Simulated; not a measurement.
# WSi2P4 monolayer in a perpendicular field, part 2 of 4

Wanted: the out-of-plane response of the WSi2P4 monolayer. A positive field points along +c.

Plane-wave DFT, PBEsol-D3(BJ), built-in PAW (the session's first sound run).

So far. Step 2 (Relaxing the slab): The lattice constant a goes from 3.480 to 3.387 Å.

## Step 3: Atoms held, field 0

A sawtooth potential applies the field, turning back in the middle of the vacuum. With the dipole correction the typed value is the field outside the slab. The induced dipole is small, so the SCF threshold is tight.

The cell differs from the one that the last finished run ended in (c 40.822 → 27.428 Å).

The input, input.yaml:

```yaml
crystal:
  lattice:
    - [3.3869458875, 0.0, 0.0]
    - [-1.6934729438, 2.9331811798, 0.0]
    - [0.0, 0.0, 27.427564628]
  atoms:
    - { symbol: P, position: [0.0, 0.0, 0.3281370447] }
    - { symbol: Si, position: [0.3333333333, 0.6666666667, 0.3664522142] }
    - { symbol: P, position: [0.3333333333, 0.6666666667, 0.44775443] }
    - { symbol: W, position: [0.0, 0.0, 0.5] }
    - { symbol: P, position: [0.3333333333, 0.6666666667, 0.55224557] }
    - { symbol: Si, position: [0.3333333333, 0.6666666667, 0.6335477858] }
    - { symbol: P, position: [0.0, 0.0, 0.6718629553] }
kpoints:
  mp_grid: { grid: [18, 18, 1] }
  band_path:
    path: [[0, 0, 0], [0.5, 0, 0], [0.33333333, 0.33333333, 0], [0, 0, 0]]
    npoints: 16
hamiltonian:
  xc: pbesol
  dispersion: d3bj
scf:
  occupations: { method: fermi_dirac, width: 0.02585 }
  convergence: { dr2_threshold: 1.0e-10 }
efield:
  axis: 3
  dipole_correction: true
  ramp_position: 0.97
  ramp_width: 0.06
  amplitude: 0
output:
  dos: { projected: true, e_range: [-6, 5] }
  bader: true
  write_potential: true
  write_density: true
  volumetric_format: npy
  elf: true
```

The run is started by

```sh
> dft run input.yaml --threads 4 --pin off --max-ram 6144MiB --backend cpu --events-out ev --progress --plain --runs-dir out
```

Numbers of over 12 decimals in the logs are rounded to 6 here.

Output:

```text
[...]
Crystal: 7 atoms, lattice volume = 272.480 Å³
Basis set: ecut = 420 eV, 5347 PW (Γ)
Bands: 28, of which v1, the nominal top of the filled ones, is band 21 counted from 1 (20 counted from 0)
Symmetry: 6 space group operations
k-points: 37 of 324 (time reversal used)
[...]
SCF iter   1: F=—  HF=-14463.815635 eV  |F-HF|=—  |Δ(HF+E_count)|=         —  Δρ=5.28e-3  dr2=5.90e-1  ethr=1.77e-3  p=0.000 e·Å  D=4.44e-14 V/Å  ΔV_dip=-0.00 eV  dr2_dipole=2.40e-9  V_vac-E_F(+/−)=5.19/5.19 eV  ⟨swp⟩=12.1  Hψ=7549  notcnv=0
efield: sawtooth ramp at fractional position 0.9700 (set: `efield.ramp_position`, or a place that a band, a saddle search or an elastic batch's reference lends), width 0.0600; the density the first Hamiltonian is built on has a dipole p = 0.000 e·Å; the dipole correction subtracts the counter field D = 4.44e-14 V/Å, which shifts the + side's vacuum level by -0.00 eV against the − side's; the planar-averaged density in the ramp window peaks in size at 6.1e-6 e/Å³
[...]
SCF iter   2: F=—  HF=-14464.646259 eV  |F-HF|=—  |Δ(HF+E_count)|=   8.31e-1  Δρ=1.61e-2  dr2=1.06e1  ethr=1.41e-3  p=0.000 e·Å  D=2.82e-5 V/Å  ΔV_dip=-0.00 eV  dr2_dipole=1.18e-6  V_vac-E_F(+/−)=3.04/3.04 eV  ⟨swp⟩=4.7  Hψ=2191  notcnv=0  defer=80  recentre
[...]
SCF iter  17: F=-14463.753916 eV  HF=-14463.753916 eV  |F-HF|=2.18e-11  |Δ(HF+E_count)|=  9.09e-12  Δρ=3.01e-8  dr2=9.83e-12  ethr=1.00e-12  p=0.000 e·Å  D=1.39e-7 V/Å  ΔV_dip=-0.00 eV  dr2_dipole=2.26e-12  V_vac-E_F(+/−)=4.81/4.81 eV  ⟨swp⟩=1.0  Hψ=2198  notcnv=0
SCF 1 converged in 17 iterations: F = -14463.753916 eV  dr2 = 9.83e-12
[...]
NSCF: frozen V_eff on 49 k-points
efield: sawtooth ramp at fractional position 0.9700 (kept from the solve that this one continues, or follows in the run), width 0.0600; the density the first Hamiltonian is built on has a dipole p = 0.000 e·Å; the dipole correction subtracts the counter field D = 1.39e-7 V/Å, which shifts the + side's vacuum level by -0.00 eV against the − side's; the planar-averaged density in the ramp window peaks in size at 1.1e-6 e/Å³
WARN: The output density's exchange-correlation potential varies sharply where the density is thin. Do not read a vacuum level from v_tot or v_xc, or from such a field of the output density. On a cell that repeats whose density bears no net charge and no dipole along the vacuum's axis use v_es (v_loc + v_h of the components); under efield.dipole_correction with no amplitude use v_es + v_field, which holds any externa [...]
SCF converged after 17 iterations
Free energy (F): -14463.753916 eV
[...]
Internal energy: -14463.753916 eV  (E = F + TS)
E sigma→0 (E₀):  -14463.753916 eV
Fermi energy:    1.769018 eV
Dipole field:    D = -0.000002 V/Å  (p = -0.000002 e·Å, saw-weighted, corrected)
Work function:   Φ+ = 4.8142 eV   Φ− = 4.8142 eV
Levels:          The Fermi level and band energies are counted from a zero that moves with the ramp; work functions are not
[...]
--- Band table (eV; the first three rows and the last of 37) ---
  k-point 0: bands = [... 17 lower, 0.6272, 0.6921, 0.6921, 0.9005, 4.1327, 4.1327, 4.4162, 4.4162, ... 3 higher]
  k-point 1: bands = [... 17 lower, 0.4563, 0.5252, 0.5963, 0.9316, 4.0142, 4.2352, 4.2378, 4.4553, ... 3 higher]
  k-point 2: bands = [... 17 lower, 0.2664, 0.2958, 0.3523, 0.8959, 3.7569, 3.8364, 4.4632, 4.4984, ... 3 higher]
  k-point 36: bands = [... 17 lower, -1.6893, -0.4609, 0.2673, 1.2730, 2.2661, 2.6677, 2.9776, 3.6652, ... 3 higher]
--- Bader charges: 7 sites ---
  site symbol  charge [e]  shift [e]
     0      P     -1.4326     0.0228
     1     Si      1.9316     0.0300
     2      P     -0.9815     0.0094
     3      W      0.9651     0.0043
     4      P     -0.9816     0.0094
     5     Si      1.9316     0.0300
     6      P     -1.4326     0.0228
  estimated error of the sums over rays = 8.8e-4 e
```

Run time: 70 s. Hardware: 4 threads of Arm Neoverse N1, shared host; peak memory 0.72 GiB.

Reading the cycles: dr2 is the Hartree energy of the density residual (eV), the measure of convergence; HF is the Harris–Foulkes estimate of the energy, which meets the free energy F at convergence.

This step gave:

- gap on the k-mesh: 0.9931 eV
- dipole along the normal: -2.40e-6 e·Å
- gap along the path: 0.9931 eV
- smallest direct gap along the path: 0.9931 eV
- ionisation energy, upper face: 5.310 eV
- electron affinity, upper face: 4.317 eV
- gap, the smaller of path and mesh: 0.9931 eV

Running mean over a fixed 2.7 Å (it still follows the layers) of the planar mean; the ramp of the sawtooth is left out. Table of electron's electrostatic potential energy less the Fermi level by z:

```
z (Å)  electron's electrostatic potential energy less the Fermi level (eV)
    4                                                                 4.81
    5                                                                 4.81
    6                                                                 4.77
    7                                                                 3.93
    8                                                                -1.42
    9                                                                -7.39
   10                                                                -8.16
   11                                                                -5.97
   12                                                                -5.89
   13                                                                -10.8
   14                                                                -11.2
   15                                                                -8.07
   16                                                                -5.63
   17                                                                -6.70
   18                                                                -8.74
   19                                                                -4.09
   20                                                                 2.16
   21                                                                 4.65
   22                                                                 4.81
   23                                                                 4.81
   24                                                                 4.81
```

The density of states has structure finer than the step of the table below, so its rows give means over 0.25 eV, whole bins alone (the curve runs from -6 to 2.49 eV). Peaks (eV: height): -5.780: 8.26, -5.260: 9.70, -2.910: 8.66, -2.420: 8.63, -2.360: 11.7, 1.550: 8.85, 1.990: 7.35.

Table of density of states by energy, zero at the Fermi level of the run, which the smearing sets inside the gap; means over each step:

| energy (eV) | density of states (states/eV a cell) |
| --- | --- |
| -5.75 | 4.79 |
| -5.50 | 3.34 |
| -5.25 | 4.77 |
| -5.00 | 3.34 |
| -4.75 | 2.45 |
| -4.50 | 2.46 |
| -4.25 | 3.60 |
| -4.00 | 3.52 |
| -3.75 | 3.34 |
| -3.50 | 4.53 |
| -3.25 | 4.88 |
| -3.00 | 6.79 |
| -2.75 | 5.29 |
| -2.50 | 5.26 |
| -2.25 | 7.74 |
| -2.00 | 5.35 |
| -1.75 | 3.09 |
| -1.50 | 3.92 |
| -1.25 | 3.45 |
| -1.00 | 1.80 |
| -0.75 | 0.903 |
| -0.50 | 0.152 |
| -0.25 | 0 |
| 0.00 | 0 |
| 0.25 | 0 |
| 0.50 | 0.201 |
| 0.75 | 0.885 |
| 1.00 | 3.13 |
| 1.25 | 4.05 |
| 1.50 | 6.27 |
| 1.75 | 5.12 |
| 2.00 | 4.87 |
| 2.25 | 3.76 |

Projected DOS per atom over height of the atomic layer and energy from the Fermi level. Layers: P Si P W P Si P from below.

Values in states/eV, 22 rows by 7 columns, each cell a mean:
```
0.38 0.48 0.39 0.86 0.39 0.48 0.38
0.47 0.51 0.50 1.69 0.50 0.51 0.47
0.54 0.57 0.34 2.09 0.34 0.57 0.54
0.40 0.48 0.21 0.99 0.21 0.48 0.40
0.05 0.08 0.05 0.47 0.05 0.08 0.05
0.00 0.00 0.00 0.02 0.00 0.00 0.00
0.00 0.00 0.00 0.00 0.00 0.00 0.00
0.00 0.00 0.01 0.06 0.01 0.00 0.00
0.08 0.03 0.08 0.72 0.08 0.03 0.08
0.24 0.11 0.40 1.42 0.40 0.11 0.24
0.52 0.16 0.49 1.04 0.49 0.16 0.52
0.95 0.25 0.71 1.10 0.71 0.25 0.95
1.41 0.31 0.92 1.40 0.92 0.31 1.41
0.90 0.38 0.75 1.18 0.75 0.38 0.90
0.99 0.46 0.84 1.04 0.84 0.46 0.99
0.74 0.43 0.62 0.72 0.62 0.43 0.74
0.52 0.37 0.46 0.64 0.46 0.37 0.52
0.46 0.43 0.42 0.69 0.42 0.43 0.46
0.36 0.30 0.30 0.47 0.30 0.30 0.36
0.41 0.41 0.62 0.78 0.62 0.41 0.41
0.34 0.39 0.83 0.70 0.83 0.39 0.34
0.57 0.58 0.83 0.59 0.83 0.58 0.57
```
Columns: height of the atomic layer (Å) from 9 to 18.4 (not evenly spaced); rows upwards: energy from the Fermi level (eV) from -5.96 to 2.41.

Electronic bands along the path, in eV, zero at the Fermi level of the run, which the smearing sets inside the gap:

```csv
point,band 18,band 19,band 20,band 21,band 22,band 23,band 24,band 25
Γ,-1.14,-1.08,-1.08,-0.87,2.36,2.36,2.65,2.65
halfway,-2.19,-2.16,-1.94,-1.40,1.27,1.55,2.13,2.22
M,-2.55,-2.35,-2.03,-1.16,0.87,1.03,1.57,1.69
halfway,-2.99,-2.38,-1.86,-1.02,0.97,1.39,1.50,2.49
K,-3.46,-2.23,-1.50,-0.50,0.50,0.90,1.21,1.90
halfway,-2.46,-2.37,-1.87,-1.44,1.40,1.78,2.00,3.07
Γ,-1.14,-1.08,-1.08,-0.87,2.36,2.36,2.65,2.65
```

Electrostatic potential energy in the ca plane at fractional y = 0.667, with atoms of Si and P within 0.2 Å of it. With pseudopotentials it is smooth inside the atoms' cores, unlike the true potential.

Values in eV, 5 rows by 16 columns, each cell a mean:
```
  7   7   6   1  -3   2   4   3  -9  -6   4   4   2  -4   2   6
  7   7   6   2  -3  -2   2  -2  -4  -3  -1   2  -3  -2   4   6
  7   7   6   4 -18 -36 -10 -44  -6 -13 -42  -8 -41  -9   5   6
  7   7   6   4 -25 -48 -16 -57  -9 -19 -55 -13 -53 -14   5   6
  7   7   6   3  -6 -11  -1 -13  -3  -4 -12  -1 -13  -3   4   6
```
Columns run along c (16.0 Å, from fractional 0.18 to 0.77 of the cell; values clipped at the 3rd and 97th percentile), rows up along a (3.4 Å). Atoms in or near the plane, at fractional coordinates: Si at (0.37, 0.33), P at (0.45, 0.33), P at (0.55, 0.33), Si at (0.63, 0.33).

ELF in the ca plane at fractional y = 0.667, with atoms of Si and P within 0.2 Å of it. It is the smooth field of the valence electrons, not physical close to the nuclei.

Values, 5 rows by 16 columns, each cell a mean:
```
0.00 0.04 0.41 0.72 0.65 0.35 0.12 0.32 0.22 0.22 0.30 0.11 0.45 0.66 0.71 0.30
0.00 0.02 0.25 0.59 0.72 0.51 0.35 0.62 0.30 0.38 0.59 0.32 0.59 0.70 0.55 0.17
0.00 0.00 0.03 0.19 0.51 0.47 0.81 0.44 0.48 0.55 0.46 0.81 0.42 0.48 0.14 0.02
0.00 0.00 0.02 0.13 0.36 0.45 0.86 0.19 0.44 0.47 0.27 0.88 0.35 0.35 0.08 0.01
0.00 0.01 0.14 0.44 0.72 0.56 0.57 0.73 0.41 0.51 0.70 0.54 0.61 0.68 0.38 0.10
```
Columns run along c (16.0 Å, from fractional 0.18 to 0.77 of the cell), rows up along a (3.4 Å). Atoms in or near the plane, at fractional coordinates: Si at (0.37, 0.33), P at (0.45, 0.33), P at (0.55, 0.33), Si at (0.63, 0.33).

Valence density in the ca plane at fractional y = 0.667, with atoms of Si and P within 0.2 Å of it. It is the smooth field of the valence electrons, not physical close to the nuclei.

Ten even steps from '0' (0.00 e/Å³) to '9' (0.80 e/Å³), each cell a mean:
```
00000000123554211011234676432110112454321000
00000000124543210001223686322100012345421000
00000000123454321112344555443211123454320000
00000000012455433345776444677543334554210000
00000000001344345677687435886776533443100000
00000000001332137895147535741598731233100000
00000000001343236796368435863697632343100000
00000000012355444457897434797754444553210000
00000000013455422223555455555322224554310000
```
Columns run along c (16.0 Å, from fractional 0.18 to 0.77 of the cell), rows up along a (3.4 Å). Atoms in or near the plane, at fractional coordinates: Si at (0.37, 0.33), P at (0.45, 0.33), P at (0.55, 0.33), Si at (0.63, 0.33).

The gap is 0.99 eV, with the valence edge 5.31 eV and the conduction edge 4.32 eV under the upper vacuum level. Spin-orbit coupling, left out in this run, matters for the bands of elements this heavy.

## Step 4: Atoms held, field 0.1 V/Å

Edit input.yaml of step 3 so:

```diff
@@ -29,6 +29,4 @@
   ramp_width: 0.06
-  amplitude: 0
+  amplitude: 0.1
 output:
-  dos: { projected: true, e_range: [-6, 5] }
-  bader: true
   write_potential: true
@@ -36,2 +34 @@
   volumetric_format: npy
-  elf: true
```

Output:

```text
[...]
Crystal: 7 atoms, lattice volume = 272.480 Å³
Basis set: ecut = 420 eV, 5347 PW (Γ)
Bands: 28, of which v1, the nominal top of the filled ones, is band 21 counted from 1 (20 counted from 0)
Symmetry: 6 space group operations
k-points: 37 of 324 (time reversal used)
[...]
k-point 0: bands = [... 17 lower, 0.6175, 0.7012, 0.7012, 0.9004, 4.1315, 4.1315, 4.4164, 4.4164, ... 3 higher]
  k-point 1: bands = [... 17 lower, 0.4574, 0.5163, 0.6046, 0.9317, 4.0125, 4.2357, 4.2365, 4.4557, ... 3 higher]
  k-point 2: bands = [... 17 lower, 0.2590, 0.2952, 0.3591, 0.8960, 3.7522, 3.8398, 4.4593, 4.5014, ... 3 higher]
  k-point 36: bands = [... 17 lower, -1.6900, -0.4619, 0.2679, 1.2725, 2.2657, 2.6670, 2.9769, 3.6652, ... 3 higher]
[key lines of the parts left out:]
SCF converged after 18 iterations
Free energy (F): -14463.757016 eV
Fermi energy:    1.768597 eV
Dipole field:    D = 0.041173 V/Å  (p = 0.062000 e·Å, saw-weighted, corrected)
```

Run time: 42 s. Hardware: 4 threads; peak memory 0.7 GiB; 2.1 min of CPU time.

The dipole is 0.0620 e·Å, and the gap 0.993 eV.

## Step 5: Atoms held, field -0.1 V/Å

Edit input.yaml of step 4 so:

```diff
@@ -29,3 +29,3 @@
   ramp_width: 0.06
-  amplitude: 0.1
+  amplitude: -0.1
 output:
```

Output:

```text
[...]
Crystal: 7 atoms, lattice volume = 272.480 Å³
Basis set: ecut = 420 eV, 5347 PW (Γ)
Bands: 28, of which v1, the nominal top of the filled ones, is band 21 counted from 1 (20 counted from 0)
Symmetry: 6 space group operations
k-points: 37 of 324 (time reversal used)
[...]
k-point 0: bands = [... 17 lower, 0.6175, 0.7012, 0.7012, 0.9004, 4.1315, 4.1315, 4.4164, 4.4164, ... 3 higher]
  k-point 1: bands = [... 17 lower, 0.4574, 0.5163, 0.6046, 0.9317, 4.0125, 4.2357, 4.2365, 4.4557, ... 3 higher]
  k-point 2: bands = [... 17 lower, 0.2590, 0.2952, 0.3591, 0.8960, 3.7522, 3.8398, 4.4593, 4.5014, ... 3 higher]
  k-point 36: bands = [... 17 lower, -1.6900, -0.4619, 0.2679, 1.2725, 2.2657, 2.6670, 2.9769, 3.6652, ... 3 higher]
[key lines of the parts left out:]
SCF converged after 18 iterations
Free energy (F): -14463.757016 eV
Fermi energy:    1.768597 eV
Dipole field:    D = -0.041173 V/Å  (p = -0.061998 e·Å, saw-weighted, corrected)
```

The job ended after 45 s (4 threads; peak memory 0.7 GiB; 2.1 min of CPU time).

The dipole is -0.0620 e·Å, and the gap 0.993 eV.

## Step 6: Single point, field 0.2 V/Å

Edit input.yaml of step 5 so:

```diff
@@ -29,3 +29,3 @@
   ramp_width: 0.06
-  amplitude: -0.1
+  amplitude: 0.2
 output:
```

Output:

```text
[...]
Crystal: 7 atoms, lattice volume = 272.480 Å³
Basis set: ecut = 420 eV, 5347 PW (Γ)
Bands: 28, of which v1, the nominal top of the filled ones, is band 21 counted from 1 (20 counted from 0)
Symmetry: 6 space group operations
k-points: 37 of 324 (time reversal used)
[...]
k-point 0: bands = [... 17 lower, 0.5964, 0.7203, 0.7203, 0.9003, 4.1281, 4.1281, 4.4171, 4.4171, ... 3 higher]
  k-point 1: bands = [... 17 lower, 0.4608, 0.4962, 0.6228, 0.9320, 4.0074, 4.2327, 4.2368, 4.4568, ... 3 higher]
  k-point 2: bands = [... 17 lower, 0.2414, 0.2933, 0.3750, 0.8961, 3.7399, 3.8482, 4.4501, 4.5081, ... 3 higher]
  k-point 36: bands = [... 17 lower, -1.6919, -0.4650, 0.2697, 1.2712, 2.2645, 2.6648, 2.9750, 3.6650, ... 3 higher]
[key lines of the parts left out:]
SCF converged after 18 iterations
Free energy (F): -14463.766317 eV
Fermi energy:    1.767318 eV
Dipole field:    D = 0.082361 V/Å  (p = 0.124020 e·Å, saw-weighted, corrected)
```

It took 44 s on 4 threads; peak memory 0.7 GiB.

The dipole is 0.124 e·Å, and the gap 0.993 eV.

## Step 7: Atoms held, field -0.2 V/Å

Edit input.yaml of step 6 so:

```diff
@@ -29,3 +29,3 @@
   ramp_width: 0.06
-  amplitude: 0.2
+  amplitude: -0.2
 output:
```

Output:

```text
[...]
Crystal: 7 atoms, lattice volume = 272.480 Å³
Basis set: ecut = 420 eV, 5347 PW (Γ)
Bands: 28, of which v1, the nominal top of the filled ones, is band 21 counted from 1 (20 counted from 0)
Symmetry: 6 space group operations
k-points: 37 of 324 (time reversal used)
[...]
k-point 0: bands = [... 17 lower, 0.5964, 0.7203, 0.7203, 0.9003, 4.1281, 4.1281, 4.4171, 4.4171, ... 3 higher]
  k-point 1: bands = [... 17 lower, 0.4608, 0.4962, 0.6228, 0.9320, 4.0074, 4.2327, 4.2368, 4.4568, ... 3 higher]
  k-point 2: bands = [... 17 lower, 0.2414, 0.2933, 0.3750, 0.8961, 3.7399, 3.8482, 4.4501, 4.5081, ... 3 higher]
  k-point 36: bands = [... 17 lower, -1.6919, -0.4650, 0.2697, 1.2712, 2.2645, 2.6648, 2.9750, 3.6650, ... 3 higher]
[key lines of the parts left out:]
SCF converged after 18 iterations
Free energy (F): -14463.766317 eV
Fermi energy:    1.767319 eV
Dipole field:    D = -0.082362 V/Å  (p = -0.124022 e·Å, saw-weighted, corrected)
```

Elapsed: 46 s, on 4 threads; peak memory 0.7 GiB; 2.1 min of CPU time.

The dipole is -0.124 e·Å, and the gap 0.993 eV.

## Step 8: Single point, field 0.35 V/Å

Edit input.yaml of step 7 so:

```diff
@@ -29,4 +29,6 @@
   ramp_width: 0.06
-  amplitude: -0.2
+  amplitude: 0.35
 output:
+  dos: { projected: true, e_range: [-6, 5] }
+  bader: true
   write_potential: true
@@ -34 +36,2 @@
   volumetric_format: npy
+  elf: true
```

Output:

```text
[...]
Crystal: 7 atoms, lattice volume = 272.480 Å³
Basis set: ecut = 420 eV, 5347 PW (Γ)
Bands: 28, of which v1, the nominal top of the filled ones, is band 21 counted from 1 (20 counted from 0)
Symmetry: 6 space group operations
k-points: 37 of 324 (time reversal used)
[...]
k-point 36: bands = [... 17 lower, -1.6972, -0.4735, 0.2747, 1.2675, 2.2612, 2.6587, 2.9697, 3.6645, ... 3 higher]
--- Bader charges: 7 sites ---
  site symbol  charge [e]  shift [e]
     0      P     -1.4520     0.0228
     1     Si      1.9332     0.0301
     2      P     -0.9826     0.0095
     3      W      0.9651     0.0043
     4      P     -0.9802     0.0094
     5     Si      1.9294     0.0300
     6      P     -1.4130     0.0227
  estimated error of the sums over rays = 9.0e-4 e
[key lines of the parts left out:]
SCF converged after 17 iterations
Free energy (F): -14463.791899 eV
Fermi energy:    1.763793 eV
Dipole field:    D = 0.144165 V/Å  (p = 0.217086 e·Å, saw-weighted, corrected)
```

Wall time 72 s (4 threads); peak memory 0.71 GiB.

The dipole is 0.217 e·Å, and the gap 0.994 eV.

(Continued in part 3 of 4.)

[Logs are printed without paths, hosts, clocks, repeated set-up lines and the standing remarks that a program may print on its own settings, such as how far it seeks lower states.]

[Hosts, paths, dates, database ids (printed as entryN), source tags and the programs' standing remarks are cut or masked in the printed files.]

[Maps of the electrostatic potential energy from the program leave out the sawtooth potential of an applied field or a dipole correction, so their vacuum need not be flat; planar profiles and work functions include it.]

[The density of states shown here was stored with 400 of the rows of the run's finer table, so its peaks can read low, often by over a quarter, or be missed, and its means over a window can be off by a tenth or more.]
